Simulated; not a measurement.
## 1T-SnO2 under 2H-NbOSe, AA: dipole of the cell against applied field, fitted and tested on a withheld row

System: 1T-SnO2 under 2H-NbOSe, AA, 3 O, 1 Sn, 1 Se and 1 Nb in the cell. Cell as run: a = 3.206, b = 3.206, c = 26.223 Å, angles 90.0, 90.0, 120.0°, 6 atoms. From the study “Stack of 1T-SnO2 under 2H-NbOSe, unshifted in a perpendicular field”.

Method: plane-wave DFT, PBE-D4, built-in PAW; response to a field along the normal, atoms held. The program's warnings: xc potential rough in thin density. There is no gap over 0.03 eV, with or without the field. For an open d or f shell that can be the fault of a semilocal functional without a Hubbard term. Spin-orbit coupling is left out, which matters for the bands of elements this heavy.

Computed values, one withheld:

```csv
applied field (V/Å),dipole of the cell (e·Å)
-0.2,-0.0880
-0.1,-0.0442
0,0.0011
0.1,0.0468
0.2,?
0.35,0.1615
```

**Question.** What dipole of the cell should the row at applied field = 0.2 V/Å hold? Fit a suitable law to the other rows.

**Law.** In a weak field the induced dipole is proportional to the field, so the points should lie on a straight line whose intercept is the permanent dipole. In symbols, p = c0 + c1 F, with dipole of the cell in e·Å.

**Fit.** Least squares on 5 rows: the means are 0.03 for F and 0.01544 for the value; the sums about the means are Sxx = 0.178 and Sxy = 0.080909. So c1 = Sxy/Sxx = 0.454545 and c0 = 0.01544 − c1 × 0.03 = 0.0018037.

```csv
applied field (V/Å),computed,fit,computed − fit
-0.2,-0.0880,-0.08911,0.00111
-0.1,-0.0442,-0.04365,-0.00055
0,0.0011,0.00180,-0.00070
0.1,0.0468,0.04726,-0.00046
0.35,0.1615,0.16089,0.00061
```

The slope, 0.455 e Å²/V, is the response of the cell; times 14.40 eV Å it is a polarisability volume α of 6.55 Å³. Over the cell's area of 8.903 Å², 4πα/A = 9.24 Å, which in a slab model is d (1 − 1/ε).

**Prediction.** At applied field = 0.2 V/Å the law predicts 0.09271 e·Å. The computed value is 0.0927 e·Å, within one unit of its last digit of the prediction. The row lies between fitted rows, so this is an interpolation. The miss is of the size of the rounding of the printed values.

Wall times in the study that this comes from, which may hold more runs than are used here (PBE-D4, spin-polarised, NbSnSeO3, 6 atoms, k-mesh 18×18×1, cutoff 420 eV), all on 4 threads of Arm Neoverse V1, shared host:

| run | runs | wall time |
| --- | --- | --- |
| SCF, bands and DOS | 2 | 51 to 52 s each |
| SCF and bands | 4 | 39 to 40 s each |

[Logs are printed without paths, hosts, clocks, repeated set-up lines and the standing remarks that a program may print on its own settings, such as how far it seeks lower states.]

[Hosts, paths, dates, database ids (printed as entryN), source tags and the programs' standing remarks are cut or masked in the printed files.]

[Maps of the electrostatic potential energy from the program leave out the sawtooth potential of an applied field or a dipole correction, so their vacuum need not be flat; planar profiles and work functions include it.]
